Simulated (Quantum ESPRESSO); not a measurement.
# Band extrema and thermoelectric coefficients of Na3SeI (invented, antiperovskite type), part 3 of 6

Wanted: the gap, valleys, effective masses and constant-relaxation-time transport of Na3SeI (invented, antiperovskite type).

Quantum ESPRESSO 7.5; DFT LDA, scalar-relativistic, plane waves, GBRV ultrasoft pseudopotentials.

So far, gap on the ground-state mesh (eV): step 2 (a first look on a coarse mesh) 1.74; step 3 (relaxing cell and atoms, occupations fixed, SCF threshold …) 2.21. The relaxed cell has a = 5.335 Å (conventional setting).

### 4. Ground state

The self-consistent density of the unstrained cell, on which its band runs build.

The input, scf.in:

```
&control
   calculation = 'scf'
   prefix = 'x'
   outdir = './tmp'
   pseudo_dir = './pseudo'
   tprnfor = .true.
   tstress = .true.
/
&system
   ibrav = 0
   nat = 5
   ntyp = 3
   ecutwfc = 45.0
   ecutrho = 270.0
   occupations = 'fixed'
   nbnd = 22
/
&electrons
   conv_thr = 1.0d-12
   mixing_beta = 0.7
   electron_maxstep = 100
/
ATOMIC_SPECIES
 I     126.9045  I.upf
 Se     78.9710  Se.upf
 Na     22.9898  Na.upf
CELL_PARAMETERS angstrom
     5.335079231    0.000000000    0.000000000
     0.000000000    5.335079231    0.000000000
     0.000000000    0.000000000    5.335079231
ATOMIC_POSITIONS crystal
 I      0.000000000   0.000000000   0.000000000
 Se     0.500000000   0.500000000   0.500000000
 Na     0.500000000   0.500000000   0.000000000
 Na     0.500000000   0.000000000   0.500000000
 Na     0.000000000   0.500000000   0.500000000
K_POINTS automatic
 4 4 4 0 0 0
```

Started as:

```sh
$ OMP_NUM_THREADS=1 mpirun -n 4 pw.x -nk 4 -in scf.in > scf.out
```

The program printed:

```text
[banner, memory and clock lines left out]
Program PWSCF v.7.5

     Message from routine setup:
     using ibrav=0 with symmetry is DISCOURAGED, use correct ibrav instead

     G-vector sticks info

     bravais-lattice index     =            0
     lattice parameter (alat)  =      10.0818  a.u.
     unit-cell volume          =    1024.7531 (a.u.)^3
     number of atoms/cell      =            5
     number of atomic types    =            3
     number of electrons       =        40.00
     number of Kohn-Sham states=           22
     kinetic-energy cutoff     =      45.0000  Ry
     charge density cutoff     =     270.0000  Ry
     scf convergence threshold =      1.0E-12
     mixing beta               =       0.7000
     number of iterations used =            8  plain     mixing
     Exchange-correlation=  SLA  PZ   NOGX NOGC
                           (   1   1   0   0   0   0   0)

     celldm(1)=  10.081839  celldm(2)=   0.000000  celldm(3)=   0.000000
     celldm(4)=   0.000000  celldm(5)=   0.000000  celldm(6)=   0.000000

     crystal axes: (cart. coord. in units of alat)
               a(1) = (   1.000000   0.000000   0.000000 )
               a(2) = (   0.000000   1.000000   0.000000 )
               a(3) = (   0.000000   0.000000   1.000000 )

     reciprocal axes: (cart. coord. in units 2 pi/alat)
               b(1) = (  1.000000  0.000000  0.000000 )
               b(2) = (  0.000000  1.000000  0.000000 )
               b(3) = (  0.000000  0.000000  1.000000 )

     PseudoPot. # 1 for I  read from file:
     ./pseudo/I.upf
     Pseudo is Ultrasoft + core correction, Zval =  7.0
     Using radial grid of  893 points,  6 beta functions with:
                l(1) =   0
                l(2) =   0
                l(3) =   1
                l(4) =   1
                l(5) =   2
                l(6) =   2
     Q(r) pseudized with  8 coefficients,  rinner =    1.500   1.500   1.500
                                                       1.500   1.500

     PseudoPot. # 2 for Se read from file:
     ./pseudo/Se.upf
     Pseudo is Ultrasoft + core correction, Zval =  6.0
     Using radial grid of  877 points,  6 beta functions with:
                l(1) =   0
                l(2) =   0
                l(3) =   1
                l(4) =   1
                l(5) =   2
                l(6) =   2
     Q(r) pseudized with  8 coefficients,  rinner =    1.300   1.300   1.300
                                                       1.300   1.300

     PseudoPot. # 3 for Na read from file:
     ./pseudo/Na.upf
     Pseudo is Ultrasoft, Zval =  9.0
     Using radial grid of  819 points,  5 beta functions with:
                l(1) =   0
                l(2) =   0
                l(3) =   1
                l(4) =   1
                l(5) =   2
     Q(r) pseudized with  8 coefficients,  rinner =    1.250   1.250   1.250
                                                       1.250   1.250

     atomic species   valence    mass     pseudopotential
     I                 7.00   126.90450     I ( 1.00)
     Se                6.00    78.97100     Se( 1.00)
     Na                9.00    22.98980     Na( 1.00)

     48 Sym. Ops., with inversion, found

   Cartesian axes

     site n.     atom                  positions (alat units)
         1        I      tau(   1) = (   0.0000000   0.0000000   0.0000000  )
         2        Se     tau(   2) = (   0.5000000   0.5000000   0.5000000  )
         3        Na     tau(   3) = (   0.5000000   0.5000000   0.0000000  )
         4        Na     tau(   4) = (   0.5000000   0.0000000   0.5000000  )
         5        Na     tau(   5) = (   0.0000000   0.5000000   0.5000000  )

     number of k points=    10
                       cart. coord. in units 2pi/alat
        k(    1) = (   0.0000000   0.0000000   0.0000000), wk =   0.0312500
        k(    2) = (   0.0000000   0.0000000   0.2500000), wk =   0.1875000
        k(    3) = (   0.0000000   0.0000000  -0.5000000), wk =   0.0937500
        k(    4) = (   0.0000000   0.2500000   0.2500000), wk =   0.3750000
        k(    5) = (   0.0000000   0.2500000  -0.5000000), wk =   0.3750000
        k(    6) = (   0.0000000  -0.5000000  -0.5000000), wk =   0.0937500
        k(    7) = (   0.2500000   0.2500000   0.2500000), wk =   0.2500000
        k(    8) = (   0.2500000   0.2500000  -0.5000000), wk =   0.3750000
        k(    9) = (   0.2500000  -0.5000000  -0.5000000), wk =   0.1875000
        k(   10) = (  -0.5000000  -0.5000000  -0.5000000), wk =   0.0312500

     Dense  grid:    76813 G-vectors     FFT dimensions: (  54,  54,  54)

     Smooth grid:    41851 G-vectors     FFT dimensions: (  45,  45,  45)

     Check: negative core charge=   -0.000002

     Initial potential from superposition of free atoms

     starting charge      39.9833, renormalised to      40.0000
     Starting wfcs are   23 randomized atomic wfcs

     per-process dynamical memory:    56.6 Mb

     Self-consistent Calculation

     iteration #  1     ecut=    45.00 Ry     beta= 0.70
     Davidson diagonalization with overlap
     ethr =  1.00E-02,  avg # of iterations =  3.1

     Threshold (ethr) on eigenvalues was too large:
     Diagonalizing with lowered threshold

     Davidson diagonalization with overlap
     ethr =  6.41E-04,  avg # of iterations =  1.4

     total energy              =    -393.56280751 Ry
     estimated scf accuracy    <       0.24749966 Ry

     iteration #  2     ecut=    45.00 Ry     beta= 0.70
     Davidson diagonalization with overlap
     ethr =  6.19E-04,  avg # of iterations =  4.3

     total energy              =    -393.62868032 Ry
     estimated scf accuracy    <       0.12832151 Ry

     iteration #  3     ecut=    45.00 Ry     beta= 0.70
     Davidson diagonalization with overlap
     ethr =  3.21E-04,  avg # of iterations =  2.0

     total energy              =    -393.65741959 Ry
     estimated scf accuracy    <       0.00204907 Ry

     iteration #  4     ecut=    45.00 Ry     beta= 0.70
     Davidson diagonalization with overlap
     ethr =  5.12E-06,  avg # of iterations =  6.8

     total energy              =    -393.65795956 Ry
     estimated scf accuracy    <       0.00026807 Ry

     iteration #  5     ecut=    45.00 Ry     beta= 0.70
     Davidson diagonalization with overlap
     ethr =  6.70E-07,  avg # of iterations =  2.9

     total energy              =    -393.65799696 Ry
     estimated scf accuracy    <       0.00000756 Ry

     iteration #  6     ecut=    45.00 Ry     beta= 0.70
     Davidson diagonalization with overlap
     ethr =  1.89E-08,  avg # of iterations =  6.0

     total energy              =    -393.65800605 Ry
     estimated scf accuracy    <       0.00000042 Ry

     iteration #  7     ecut=    45.00 Ry     beta= 0.70
     Davidson diagonalization with overlap
     ethr =  1.06E-09,  avg # of iterations =  4.8

     total energy              =    -393.65800624 Ry
     estimated scf accuracy    <       0.00000015 Ry

     iteration #  8     ecut=    45.00 Ry     beta= 0.70
     Davidson diagonalization with overlap
     ethr =  3.85E-10,  avg # of iterations =  3.2

     total energy              =    -393.65800626 Ry
     estimated scf accuracy    <       0.00000002 Ry

     iteration #  9     ecut=    45.00 Ry     beta= 0.70
     Davidson diagonalization with overlap
     ethr =  4.50E-11,  avg # of iterations =  3.5

     total energy              =    -393.65800627 Ry
     estimated scf accuracy    <          8.4E-10 Ry

     iteration # 10     ecut=    45.00 Ry     beta= 0.70
     Davidson diagonalization with overlap
     ethr =  2.09E-12,  avg # of iterations =  6.3

     total energy              =    -393.65800627 Ry
     estimated scf accuracy    <          2.4E-11 Ry

     iteration # 11     ecut=    45.00 Ry     beta= 0.70
     Davidson diagonalization with overlap
     ethr =  1.00E-13,  avg # of iterations =  5.7

     total energy              =    -393.65800627 Ry
     estimated scf accuracy    <          2.2E-12 Ry

     iteration # 12     ecut=    45.00 Ry     beta= 0.70
     Davidson diagonalization with overlap
     ethr =  1.00E-13,  avg # of iterations =  1.0

     End of self-consistent calculation

          k = 0.0000 0.0000 0.0000 (  5185 PWs)   bands (ev):

   -48.5103 -48.5082 -48.5082 -21.0395 -21.0395 -21.0395 -21.0315 -21.0315
   -21.0315 -20.9926 -20.9926 -20.9926  -9.7676  -8.9984   0.1057   0.1057
     0.1057   1.4356   1.4356   1.4356   3.6484   5.6383

          k = 0.0000 0.0000 0.2500 (  5202 PWs)   bands (ev):

   -48.5100 -48.5085 -48.5082 -21.0380 -21.0380 -21.0379 -21.0321 -21.0321
   -21.0316 -20.9962 -20.9935 -20.9935  -9.7373  -8.9883  -0.0986   0.2285
     0.2285   0.8227   1.2809   1.2809   4.6515   6.3609

          k = 0.0000 0.0000-0.5000 (  5230 PWs)   bands (ev):

   -48.5096 -48.5089 -48.5082 -21.0358 -21.0357 -21.0357 -21.0334 -21.0334
   -21.0318 -21.0000 -20.9945 -20.9945  -9.7061  -8.9786  -0.2513   0.3711
     0.4050   0.4050   1.0713   1.0713   6.0310   6.4320

          k = 0.0000 0.2500 0.2500 (  5235 PWs)   bands (ev):

   -48.5098 -48.5086 -48.5084 -21.0403 -21.0366 -21.0352 -21.0340 -21.0324
   -21.0284 -21.0057 -20.9946 -20.9875  -9.7156  -8.9666  -0.2994  -0.0157
     0.3213   0.7742   1.2054   1.3398   5.0456   6.2243

          k = 0.0000 0.2500-0.5000 (  5242 PWs)   bands (ev):

   -48.5094 -48.5089 -48.5084 -21.0408 -21.0350 -21.0345 -21.0337 -21.0334
   -21.0265 -21.0116 -20.9956 -20.9853  -9.6937  -8.9446  -0.4454  -0.3189
     0.4398   1.0096   1.1023   1.1544   5.6339   5.9358

          k = 0.0000-0.5000-0.5000 (  5248 PWs)   bands (ev):

   -48.5089 -48.5089 -48.5089 -21.0435 -21.0337 -21.0337 -21.0333 -21.0333
   -21.0238 -21.0188 -20.9968 -20.9811  -9.6812  -8.9100  -0.6306  -0.6306
     0.4757   1.1343   1.2553   1.2553   5.2371   5.4413

          k = 0.2500 0.2500 0.2500 (  5226 PWs)   bands (ev):

   -48.5096 -48.5086 -48.5086 -21.0413 -21.0384 -21.0384 -21.0297 -21.0297
   -21.0276 -21.0154 -20.9879 -20.9879  -9.6991  -8.9392  -0.1474  -0.1309
    -0.1309   1.0582   1.1012   1.1012   5.6378   6.7712

          k = 0.2500 0.2500-0.5000 (  5184 PWs)   bands (ev):

   -48.5093 -48.5089 -48.5086 -21.0411 -21.0400 -21.0394 -21.0291 -21.0271
   -21.0261 -21.0222 -20.9884 -20.9844  -9.6825  -8.9112  -0.4147  -0.3007
     0.1454   0.7549   1.0566   1.2004   6.0767   6.1678

          k = 0.2500-0.5000-0.5000 (  5224 PWs)   bands (ev):

   -48.5089 -48.5089 -48.5089 -21.0435 -21.0405 -21.0405 -21.0299 -21.0266
   -21.0266 -21.0238 -20.9871 -20.9811  -9.6712  -8.8772  -0.4335  -0.4335
     0.1730   0.7754   0.9417   0.9417   6.1807   6.2810

          k =-0.5000-0.5000-0.5000 (  5232 PWs)   bands (ev):

   -48.5089 -48.5089 -48.5089 -21.0434 -21.0434 -21.0434 -21.0374 -21.0238
   -21.0238 -21.0238 -20.9811 -20.9811  -9.6611  -8.8439  -0.0793  -0.0793
    -0.0793   0.4762   0.4762   0.4762   7.4383   7.4384

     highest occupied, lowest unoccupied level (ev):     1.4356    3.6484

!    total energy              =    -393.65800627 Ry
     estimated scf accuracy    <          1.3E-13 Ry

     The total energy is the sum of the following terms:
     one-electron contribution =    -263.24065689 Ry
     hartree contribution      =     140.34853928 Ry
     xc contribution           =    -118.77209807 Ry
     ewald contribution        =    -151.99379058 Ry

     convergence has been achieved in  12 iterations

     Forces acting on atoms (cartesian axes, Ry/au):

     atom    1 type  1   force =     0.00000000    0.00000000    0.00000000
     atom    2 type  2   force =     0.00000000    0.00000000    0.00000000
     atom    3 type  3   force =     0.00000000    0.00000000    0.00000000
     atom    4 type  3   force =     0.00000000    0.00000000    0.00000000
     atom    5 type  3   force =     0.00000000    0.00000000    0.00000000

     Total force =     0.000000     Total SCF correction =     0.000000

     Computing stress (Cartesian axis) and pressure

          total   stress  (Ry/bohr**3)                   (kbar)     P=       -0.23
  -0.00000156   0.00000000   0.00000000           -0.23        0.00        0.00
   0.00000000  -0.00000156   0.00000000            0.00       -0.23        0.00
   0.00000000   0.00000000  -0.00000156            0.00        0.00       -0.23

     XML data file, charge density, pseudopotentials, collected wavefunctions
```

Elapsed: 12 s, on 4 MPI ranks of Arm Neoverse V2, shared host; peak memory 0.18 GiB.

At this level the gap is 2.21 eV on the k-mesh of the self-consistent run, which can miss the band edges.

(Continued in part 4 of 6.)

[Launcher and loader lines and one remark on files are left out of these logs.]

[Logs are printed without paths, hosts, clocks, repeated set-up lines and the standing remarks that a program may print on its own settings, such as how far it seeks lower states.]

[Hosts, paths, dates, database ids (printed as entryN), source tags and the programs' standing remarks are cut or masked in the printed files.]
